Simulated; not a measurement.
# Band gap of WS2/WSe2 (heterobilayer) from density functionals to GW, part 2 of 2

Wanted: a ladder of band gaps for WS2/WSe2 (heterobilayer), from density functionals to G0W0.

Density functionals, hybrids and G0W0, plane waves, PAW. Known limits of the many-body steps: finite bands, screening cutoff and k mesh; no spin-orbit coupling in G0W0.

So far. Step 4 (HSE06 on the 9×9×1 mesh): Over mesh and listed points the gap is 1.441 eV, from k = Γ to k = (0.333, 0.333, 0.000). The least direct gap found is 1.454 eV, at k = (0.333, 0.333, 0.000). HSE06 against PBE: 1.441 − 1.015 = +0.426 eV, with the same mesh, files and cutoff, and both edges at the same k points. Step 5 (G0W0@PBE, 9×9×1 mesh, 732 empty bands, screening to 90 …): Over 9 of 12 irreducible mesh points the G0W0 gap is 1.652 eV, from k = Γ to k = (0.333, 0.333, 0.000).

In doubt: masses and optical values from hybrid runs of this build are listed as unsure (step 6), which bears on the screening that GW takes from such a start.

**6. G0W0@HSE06, 9×9×1 mesh, 340 empty bands, screening to 54 eV**

This step: G0W0 on HSE06, plane waves, PAW.

Contents of input.yaml:

```yaml
crystal:
  lattice:
    - [3.2186971181, 0.0, 0.0]
    - [-1.6093485591, 2.7874734714, 0.0]
    - [0.0, 0.0, 42.1]
  atoms:
    - { symbol: W, position: [0.3333333333, 0.6666666667, 0.424600387] }
    - { symbol: S, position: [0.6666666667, 0.3333333333, 0.4614592014] }
    - { symbol: S, position: [0.6666666667, 0.3333333333, 0.3876700967] }
    - { symbol: W, position: [0.6666666667, 0.3333333333, 0.571715632] }
    - { symbol: Se, position: [0.0, 0.0, 0.6123299033] }
    - { symbol: Se, position: [0.0, 0.0, 0.5311489158] }
  periodic: [true, true, false]
kpoints:
  mp_grid: { grid: [9, 9, 1] }
hamiltonian:
  xc: hse06
scf:
  occupations: { method: fixed }
gw:
  n_empty_bands: 340
  ecut_chi: 54
  qp_bands: [v2, c2]
  qp_kpoints: band_edges
  screening: { model: contour_deformation }
```

The run is started by

```bash
dft run input.yaml --threads 3 --pin off --max-ram 92160MiB --backend cuda --events-out ev --progress --plain --runs-dir out --devices 1 --max-vram 13GiB  # rebuilt from the run's record
```

Numbers of over 12 decimals in the logs are rounded to 6 here.

The log of the run:

```text
GPUs: using 1 of 1 available (devices: 1).
[...]
GPU FFT provider: cuFFT
GPU libraries: cuBLAS 13.8.2, cuFFT 12.4.0, cuSOLVER 12.3.4
Crystal: 6 atoms, lattice volume = 377.723 Å³
Basis set: ecut = 420 eV, 7497 PW (Γ)
Bands: 44, of which v1, the nominal top of the filled ones, is band 36 counted from 1 (35 counted from 0)
Symmetry: 6 space group operations
[...]
k-points: 12 of 81 (time reversal used)
[...]
1    37     -2.7930   -13.1894    -3.4656   -17.1859  0.7694    -2.2569    -2.2622  root
     1    38     -2.6813   -13.5265    -3.7324   -17.8192  0.7757    -2.1155    -2.1209  root
[...]
11    35     -6.1052   -18.7200     0.5704   -18.3941  0.7749    -5.8613    -5.8607  root
    11    36     -5.4549   -18.2414     0.6534   -17.8087  0.7759    -5.2348    -5.2342  root
    11    37     -4.0016   -15.6425    -3.0808   -19.3466  0.7746    -3.3728    -3.3783  root
    11    38     -2.9634   -15.5721    -3.3932   -19.5253  0.7715    -2.3986    -2.4034  root
[key lines of the parts left out:]
Free energy (F): -33521.931336 eV
Fermi energy:    -5.442578 eV
```

It took 2.9 min on 1 × NVIDIA H100 80GB HBM3 (shared by 6 runs) with 3 threads of AMD EPYC 7R13 (Zen 3), shared host; peak memory 3.2 GiB.

Numbers from this step:

- bands summed: 376
- plane waves in the screening matrix: 297
- G0W0 gap over the corrected points: 1.788 eV
- k of the valence top: 0, 0, 0
- k of the conduction bottom: 0.3333, 0.3333, 0
- starting gap on the mesh: 1.441 eV
- Z at the valence top: 0.7772
- Z at the conduction bottom: 0.7746
- least direct G0W0 gap over the corrected points: 1.856 eV

Over 6 of 12 irreducible mesh points the G0W0 gap is 1.788 eV, from k = Γ to k = (0.333, 0.333, 0.000). The HSE06 gap of this run on the mesh is 1.441 eV. The two states that bound the G0W0 gap lie that far apart at the start, so the correction of the gap is 1.788 − 1.441 = +0.347 eV. G0W0@HSE06 against G0W0@PBE with 768 bands: 1.788 − 1.652 = +0.136 eV. The runs also differ in empty bands (732 and 340) and screening cutoff (eV) (90.0 and 54), so how much of this comes from the start alone is not known.

**7. Gap and time by level**

Each gap is the least one over the points named; times are wall times on shared hosts, not benchmarks. A G0W0 time includes the run's own self-consistent start. Runs with listed points see these and the mesh alone, so an edge that moves elsewhere is missed. Rows marked * are further runs, not shown as steps, whose inputs differ from the G0W0 step on the same start in the columns given; solver thresholds can differ too.

| level | mesh | files, cutoff | bands summed, screening | points | gap (eV) | valence top | conduction bottom | least direct gap (eV) | time |
| --- | --- | --- | --- | --- | --- | --- | --- | --- | --- |
| PBE | 9×9×1 | soft_2 PAW, 420 eV | - | mesh and path | 1.015 | Γ | (0.333, 0.333, 0.000) | 1.047 | 10 s |
| PBE+SOC | 9×9×1 | soft_2 PAW, 420 eV | - | mesh and listed points | 0.802 | (0.333, 0.333, 0.000) | (0.333, 0.333, 0.000) | 0.802 | 6.5 s |
| HSE06 | 9×9×1 | soft_2 PAW, 420 eV | - | mesh and listed points | 1.441 | Γ | (0.333, 0.333, 0.000) | 1.454 | 43 s |
| G0W0@PBE* | 9×9×1 | soft_2 PAW, 420 eV | 339, 50 eV | 9 of 12 irreducible mesh points | 1.633 | Γ | (0.333, 0.333, 0.000) | 1.729 | 81 s |
| G0W0@PBE | 9×9×1 | soft_2 PAW, 420 eV | 768, 90 eV | 9 of 12 irreducible mesh points | 1.652 | Γ | (0.333, 0.333, 0.000) | 1.713 | 3 min |
| G0W0@HSE06 | 9×9×1 | soft_2 PAW, 420 eV | 376, 54 eV | 6 of 12 irreducible mesh points | 1.788 | Γ | (0.333, 0.333, 0.000) | 1.856 | 2.9 min |

**8. Results**

* PBE, over mesh and path: 1.015 eV
* PBE+SOC, over mesh and listed points: 0.802 eV
* HSE06, over mesh and listed points: 1.441 eV
* G0W0@PBE (768 bands, 9×9×1), over 9 of 12 irreducible mesh points: 1.652 eV
* G0W0@HSE06, over 6 of 12 irreducible mesh points: 1.788 eV
* known limits: finite bands, screening cutoff and k mesh; no spin-orbit coupling in G0W0

**Reading.** The rows run from 0.802 eV (PBE+SOC) to 1.788 eV (G0W0@HSE06). They differ in bands and screening cutoff of G0W0 and the points over which the gap was sought as well as in level, so only pairs that share these are like for like. HSE06 against PBE: 1.441 − 1.015 = +0.426 eV, with the same mesh, files and cutoff, and both edges at the same k points. G0W0@PBE (768 bands, 9×9×1) moves the gap of its own start on the mesh by 1.652 − 1.015 = +0.637 eV, between the same two levels. Both edges that PBE shows over mesh and path lie at k points where levels were corrected. Levels at other points were not corrected, so a lower G0W0 gap elsewhere in the zone is not ruled out. G0W0@HSE06 moves the gap of its own start on the mesh by 1.788 − 1.441 = +0.347 eV, between the same two levels. Both edges that HSE06 shows over mesh and listed points lie at k points where levels were corrected. Levels at other points were not corrected, so a lower G0W0 gap elsewhere in the zone is not ruled out. What spin-orbit coupling does to the G0W0 levels was not computed, so no sum with the G0W0 gap is formed. For G0W0@PBE: from 339 bands and 50 eV to 768 bands and 90 eV the gap moves by 1.652 − 1.633 = +0.019 eV; bands and screening cutoff rise together, so their parts are not told apart. Two runs can't test a law of convergence, so the limit is not known. The other G0W0 rows are shown at one basis each (376 bands), so their distance from the limit is not known here. The G0W0 runs are scalar-relativistic. No pair of G0W0 runs that differ in the mesh alone is shown (9×9×1 is a supercell whose nearest images lie 29 Å apart), so the error from the mesh is not known here. G0W0 is shown with one set of atomic data (soft_2 PAW), so the error from the files is not known here.

[Paths, hosts, dates, memory and timing lines, banners, echoed tables and standing remarks are left out of the program output.]

[Logs are printed without paths, hosts, clocks, repeated set-up lines and the standing remarks that a program may print on its own settings, such as how far it seeks lower states.]

[Runs of the session that timed out or met a known fault of the program may be left out.]

[Cells called generated may have been cut or substituted from an entry of the Crystallography Open Database or the Materials Project.]

[Hosts, paths, dates, database ids (printed as entryN), source tags and the programs' standing remarks are cut or masked in the printed files.]
